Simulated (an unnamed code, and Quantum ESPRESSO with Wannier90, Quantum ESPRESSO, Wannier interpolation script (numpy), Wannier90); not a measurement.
# 2H RuBr2 monolayer: Hall conductivities by two programs

The same cell of 2H RuBr2 monolayer goes through two programs. Which numbers are robust?

Calculated with the unnamed code, and Quantum ESPRESSO with Wannier90; PBE with U = 1 eV on Ru, plane waves, spinors with spin–orbit coupling; Wannier interpolation.

**1. Set-up**

The cell holds 3 atoms: 1 Ru and 2 Br. Its edges and angles: a = 3.389 Å, b = 3.389 Å, c = 16.450 Å, α = 90.0°, β = 90.0°, γ = 120.0°. own sheet built from covalent radii, 13 A of vacuum; start for a relaxation. Vacuum lies along c.

 

**2. Coarse relaxation**

The built sheet is only a guess, so atoms and in-plane cell are relaxed first, cheaply: no spin–orbit coupling and a coarse mesh. The height of the cell is held.

Input file input.yaml:

```yaml
crystal:
  lattice:
    - [3.38884, 0.0, 0.0]
    - [-1.69442, 2.934822, 0.0]
    - [0.0, 0.0, 16.45]
  atoms:
    - { symbol: Ru, position: [0.0, 0.0, 0.5], spin: 2.0 }
    - { symbol: Br, position: [0.33333333, 0.66666667, 0.60471691] }
    - { symbol: Br, position: [0.33333333, 0.66666667, 0.39528309] }
magnetization:
  spin_polarized: true
kpoints:
  mp_grid: { grid: [6, 6, 1] }
scf:
  occupations: { method: fermi_dirac, width: 0.05 }
  max_iter: 100
hamiltonian:
  xc: pbe
  hubbard: { sites: [{ species: Ru, l: d, u_eff: 1.0 }] }
relax:
  adjacent_minimum: "off"
  f_tol: 0.05
  max_steps: 40
  cell: { fix: [c, alpha, beta] }
```

Run with:

```console
dft run input.yaml --threads 4 --pin off --max-ram 10240MiB --backend cpu --events-out ev --progress --plain --runs-dir out
```

Numbers of over 12 decimals in the logs are rounded to 6 here.

The program printed:

```text
Ru: projections on atomic orbitals take those of the free atom [Ar 3d10] 4s2 4p6 4d7 5s1, of charge +0.00 (hamiltonian.pseudopotentials.projection_atoms); the dataset's partial waves leave at most 8.1e-6 of an orbital's norm unspanned inside its sphere
[...]
cell:  # Å, volume = 190.7583 Å³
    - [3.659261, 0, 0.0]
    - [-1.829631, 3.169013, 0.0]
    - [0.0, 0.0, 16.45]
  atoms:
    - { symbol: Ru, position: [3.7007434429898756e-17, 3.289549685743081e-17, 0.5] }
    - { symbol: Br, position: [0.333333, 0.666667, 0.605676] }
    - { symbol: Br, position: [0.333333, 0.666667, 0.394324] }
[key lines of the parts left out:]
SCF converged after 8 iterations
Magnetization: 3.9872 μB (16.9936 up, 13.0064 down)
Free energy (F): -11443.575655 eV
Fermi energy:    -0.478469 eV
P = ⅓ Tr σ = 0.0258 GPa (0.258 kbar)
```

Run time: 4.9 s. Hardware: 4 threads of Intel Xeon 6975P-C (Granite Rapids), shared host; peak memory 0.54 GiB.

Step by step:

```
step  energy less that of the first step (eV)  largest force component (eV/Å)  pressure (GPa)  volume (Å³)
   1                                   0.0000                          1.1510            4.64       163.61
   2                                  -0.3311                          0.3913           -0.07       180.17
   3                                  -0.3830                          0.1130            0.07       192.96
   4                                  -0.3860                          0.0031            0.00       190.76
  5*                                  -0.3888                          0.0031            0.03       190.76
```

Relaxation steps marked * repeat the geometry before them on a plane-wave basis chosen anew for their cell, so energy and pressure can jump there.

The run keeps the 12 symmetry operations that it works with, so distortions that break them were not tested.

```
cell as run  before  after  change
      a (Å)   3.389  3.659  +8.0 %
      b (Å)   3.389  3.659  +8.0 %
```

The atoms that moved most (Å, along periodic axes as changes of fractional coordinates times the final cell, across vacuum about the mean position):

```
atom     dx     dy      dz  length
 Br2  0.000  0.000   0.016   0.016
 Br3  0.000  0.000  -0.016   0.016
```

Final coordinates:

```cif
data_structure
_symmetry_space_group_name_H-M 'P 1'
_symmetry_Int_Tables_number 1
_cell_length_a 3.6593
_cell_length_b 3.6593
_cell_length_c 16.4500
_cell_angle_alpha 90.000
_cell_angle_beta 90.000
_cell_angle_gamma 120.000
_cell_volume 190.76
loop_
_atom_site_label
_atom_site_type_symbol
_atom_site_fract_x
_atom_site_fract_y
_atom_site_fract_z
_atom_site_occupancy
Ru1 Ru 0.00000 0.00000 0.50000 1
Br2 Br 0.33333 0.66667 0.60568 1
Br3 Br 0.33333 0.66667 0.39432 1
```

**3. Relaxation**

A finer mesh and a tighter force limit carry the relaxation on; a new start also renews the basis for the changed cell.

input.yaml, the sections that differ from step 2:

```yaml
crystal:
  lattice:
    - [3.6592614975, 0.0, 0.0]
    - [-1.8296307488, 3.169013416, 0.0]
    - [0.0, 0.0, 16.45]
  atoms:
    - { symbol: Ru, position: [0.0, 0.0, 0.5], spin: 2.0 }
    - { symbol: Br, position: [0.3333333333, 0.6666666667, 0.605676106] }
    - { symbol: Br, position: [0.3333333333, 0.6666666667, 0.394323894] }
kpoints:
  mp_grid: { grid: [8, 8, 1] }
relax:
  adjacent_minimum: "off"
  f_tol: 0.01
  max_steps: 60
  cell: { fix: [c, alpha, beta] }
# magnetization, scf, hamiltonian: as in step 2
```

The program printed:

```text
[...]
Crystal: 3 atoms, lattice volume = 190.758 Å³
Basis set: ecut = 420 eV, 3691 PW (Γ), exchange–correlation on 50×50×240 points (8 copies of the dense FFT grid, shifted against one another)
Bands: 20, of which v1, the nominal top of the filled ones, is band 15 counted from 1 (14 counted from 0)
Symmetry: 12 space group operations
[...]
--- Relaxed structure (2 steps of the walk, 2 accepted, 1 SCFs on fresh bases) ---
[...]
cell:  # Å, volume = 191.3227 Å³
    - [3.664671, 2.891017149593399e-11, 0.0]
    - [-1.832335, 3.173698, 0.0]
    - [0.0, 0.0, 16.45]
  atoms:
    - { symbol: Ru, position: [0.0, -2.8783559898885975e-17, 0.5] }
    - { symbol: Br, position: [0.333333, 0.666667, 0.605520] }
    - { symbol: Br, position: [0.333333, 0.666667, 0.394480] }
[key lines of the parts left out:]
SCF converged after 8 iterations
Magnetization: 3.9943 μB (16.9971 up, 13.0029 down)
Free energy (F): -11443.577089 eV
Fermi energy:    -0.462443 eV
P = ⅓ Tr σ = 0.0129 GPa (0.129 kbar)
```

The job ended after 4.7 s (4 threads; peak memory 0.56 GiB; 16 s of CPU time).

The steps of the relaxation:

```
step  energy less that of the first step (eV)  largest force component (eV/Å)  pressure (GPa)  volume (Å³)
   1                                   0.0000                          0.0008            0.04       190.76
   2                                  -0.0001                          0.0058            0.01       191.32
  3*                                  -0.0001                          0.0058            0.01       191.32
```

Relaxation steps marked * repeat the geometry before them on a plane-wave basis chosen anew for their cell, so energy and pressure can jump there.

Forces are held to the 12 operations that the run works with; a distortion that breaks them can't arise in this run.

```
cell as run  before  after  change
      a (Å)   3.659  3.665  +0.1 %
      b (Å)   3.659  3.665  +0.1 %
```

Final coordinates:

```xyz
3
Lattice="3.6647 0.0000 0.0000 -1.8323 3.1737 0.0000 0.0000 0.0000 16.4500" Properties=species:S:1:pos:R:3
Ru    0.0000    0.0000    8.2250
Br    0.0000    2.1158    9.9608
Br    0.0000    2.1158    6.4892
```

The relaxations use PAW potentials, the runs below norm-conserving ones.

**4. Self-consistent run, the unnamed code**

Anomalous and spin Hall currents need spin–orbit coupling here, so the states are spinors from the start. The run fixes the density and the energy scale for the windows of the Wannier step. With the coupling on, the direction of the moments lowers the symmetry and decides which components may be finite. A path through the zone is solved too, as a test for the model.

Starting order: parallel moments, majority spin along (0.00, 0.00, 1.00).

Input file input.yaml:

```yaml
crystal:
  lattice:
    - [3.6646707963, 0.0, 0.0]
    - [-1.8323353982, 3.173698006, 0.0]
    - [0.0, 0.0, 16.45]
  atoms:
    - { symbol: Ru, position: [0.0, 0.0, 0.5], spin: 2.0, spin_axis: [0.0, 0.0, 1.0] }
    - { symbol: Br, position: [0.3333333333, 0.6666666667, 0.6055201667] }
    - { symbol: Br, position: [0.3333333333, 0.6666666667, 0.3944798333] }
kpoints:
  mp_grid: { grid: [7, 7, 1] }
  band_path:
    path:
      - [0.0, 0.0, 0.0]
      - [0.5, 0.0, 0.0]
      - [0.3333333333, 0.3333333333, 0.0]
      - [0.0, 0.0, 0.0]
    npoints: 15
scf:
  occupations: { method: fermi_dirac, width: 0.05 }
  n_extra_bands: 8
  max_iter: 120
hamiltonian:
  xc: pbe
  pseudopotentials: { kind: nc_fr }
  hubbard: { sites: [{ species: Ru, l: d, u_eff: 1.0 }] }
magnetization:
  noncollinear: true
  spin_orbit: true
basis:
  ecutwfc: 910.0
output:
  write_bands: true
  eigenvalues: true
checkpoint:
  write: ck
```

The program printed:

```text
Warning: basis.ecutwfc = 910 eV is below the records' recommended 1142.878222 eV, and the density's cutoff is lower with it unless basis.ecutrho_ratio is high enough to keep the records' density cutoff: compare with a run at a higher cutoff
[...]
Crystal: 3 atoms, lattice volume = 191.323 Å³
Basis set: ecut = 910 eV, 11811 PW (Γ)
[...]
k-point 0: bands = [... 26 lower, -1.2165, -1.0380, -1.0251, -0.9992, 0.4074, 0.4566, 0.5429, 0.7743, ... 4 higher]
  k-point 1: bands = [... 26 lower, -1.5021, -1.3166, -1.1615, -0.9724, 0.2521, 0.3729, 0.5640, 0.8809, ... 4 higher]
  k-point 2: bands = [... 26 lower, -1.7941, -1.4263, -1.2624, -0.7972, 0.1479, 0.3103, 0.8427, 1.2000, ... 4 higher]
  k-point 11: bands = [... 26 lower, -1.6551, -1.1819, -0.8535, -0.7216, -0.1492, 0.5314, 1.1465, 1.4763, ... 4 higher]
Occupation matrices written to <dir>
[key lines of the parts left out:]
SCF converged after 20 iterations
Magnetization: |M| = 3.9449 μB,  M = (+0.0000, +0.0000, +3.9449) μB
Free energy (F): -3605.335001 eV
Fermi energy:    -0.403677 eV
```

It took 42 s on 4 threads; peak memory 2.6 GiB; 2.7 min of CPU time.

Numbers from this step:

* Fermi energy: -0.4037 eV
* gap, the smaller of mesh and path: 0.325 eV
* magnetization: 3.945 μB

The run ends ferromagnetic, in the typed pattern.

The cutoff lies under the one recommended for these potentials, to save time; total energies need not be converged at it.

**5. Topological invariants**

The run restarts from the converged density, follows the filled states over planes of the zone, and reads parities where the symmetry of the state allows it.

input.yaml, the sections that differ from step 4:

```yaml
kpoints:
  mp_grid: { grid: [7, 7, 1] }
checkpoint:
  read: ck
output:
  topological_invariants: true
# crystal, scf, hamiltonian, magnetization, basis: as in step 4
```

The program printed:

```text
[...]
Crystal: 3 atoms, lattice volume = 191.323 Å³
Basis set: ecut = 910 eV, 11811 PW (Γ)
Bands: 38, of which v1, the nominal top of the filled ones, is band 30 counted from 1 (29 counted from 0)
Symmetry: 6 space group operations + 6 with time reversal
[...]
k-points: 12 of 49 (time reversal used)
[...]
the run has no time-reversal symmetry; each plane has a Chern number C
  bands 30 and 31 are separated throughout the plane, as estimated from the states at the SCF's k-points
  smallest direct gap kept (no minimum is searched for): 0.2056 eV, known to 1.4e-3 eV, at k = (0.6681, 0.6681, 0.0000) in reciprocal vectors
  plane       C
  k3 = 0      0
[key lines of the parts left out:]
Converged-ψ floor refinement (derivative, response, wavefunction or occupation consumer): ⟨swp⟩=8.8  Hψ=1852  notcnv=0
SCF converged after 3 iterations
Magnetization: |M| = 3.9449 μB,  M = (+0.0000, +0.0000, +3.9449) μB
Free energy (F): -3605.335001 eV
Fermi energy:    -0.403723 eV
```

Wall time 40 s (4 threads); peak memory 2.3 GiB; 2.4 min of CPU time.

Planes of the zone:

```
normal   place          result
    b3  centre  Chern number 0
```

All planes carry Chern number 0, so the filled bands give no quantised Hall current.

**6. The Wannier set**

Hall sums need up to millions of k-points, far too many to solve directly. Wannier functions carry the Hamiltonian from a coarse mesh to any point. States in the frozen window are kept exactly on the mesh, and the wide outer window gives the s and p orbitals states to project on.

Trial orbitals: Ru 5s, Ru 4d, Br 4s and Br 4p (28 spinor functions). The windows are counted from -0.50 eV, midway between the highest filled and the lowest empty state of the run before: outer to 10.3 eV above it, frozen to 2.7 eV.

input.yaml: that of step 5 with these lines changed.

```diff
@@ -26,3 +26,21 @@
   read: ck
+  post_process_only: true
 output:
-  topological_invariants: true
+  wannier:
+    kmesh: [4, 4, 1]
+    projections:
+      - { species: Ru, l: s, shell: 5 }
+      - { species: Ru, l: d, shell: 4 }
+      - { species: Br, l: s, shell: 4 }
+      - { species: Br, l: p, shell: 4 }
+    seedname: w
+    disentanglement:
+      window: [-16.31, 9.81]
+      frozen_window: [-16.31, 2.23]
+      conv_tol: 1.0e-07
+      mix: 1.0
+    minimise: true
+    conv_tol: 1.0e-05
+    max_iter: 1500
+    write_tb: true
+    ahc: { kmesh: [16, 16, 1], sigma_tolerance_s_per_cm: 25.0 }
```

The program printed:

```text
[...]
davidson cushion auto → off  (block headroom 8 ≥ Hubbard manifold empty extent 3; pin scf.eigensolver.cushion to override)
Crystal: 3 atoms, lattice volume = 191.323 Å³
Basis set: ecut = 910 eV, 11811 PW (Γ)
Bands: 38, of which v1, the nominal top of the filled ones, is band 30 counted from 1 (29 counted from 0)
Symmetry: 6 space group operations + 6 with time reversal
[...]
WARN: <dir> 260 periodic images of 252 elements of H(R) lie 4.88e-4 to 1.95e-3 Å beyond their element's nearest image, near the 9.77e-4 Å window within which an element is shared among its images; whether they share it moves the interpolated H(k) by 7.1e-2 eV (Frobenius norm, root mean square over the Brillouin zone); at the model's own mesh points H(k) does not change
[key lines of the parts left out:]
Magnetization: |M| = 3.9449 μB,  M = (-0.0000, +0.0000, +3.9449) μB
Free energy (F): -3605.335001 eV
Fermi energy:    -0.403677 eV
```

Run time: 70 s. Hardware: 4 threads; peak memory 2.2 GiB; 4.3 min of CPU time.

Numbers from this step:

```
gauge-invariant spread                         : 29.41 Å²
total spread                                   : 34.15 Å²
line searches of the spread                    : 110
subspace iterations                            : 69
mean miss of frozen states between mesh points : 0.004317 eV
```

The run warns that some states missed the solver's threshold; the test on the path below shows whether that reached the model.

(Part 1 of 3 ends here.)

[Logs and program files are shortened in this print: banners, set-up blocks, solver, clock and traceback lines can be left out without a mark of their own.]

[Logs are printed without paths, hosts, clocks, repeated set-up lines and the standing remarks that a program may print on its own settings, such as how far it seeks lower states.]

[Hosts, paths, dates, database ids (printed as entryN), source tags and the programs' standing remarks are cut or masked in the printed files.]

[Where a cell is said to come from a database of computed structures, the database is the Materials Project.]

[Lattice constants of own cells that a recipe calls measured were typed without a cited source.]

[This study's Quantum ESPRESSO runs used version 7.5.]
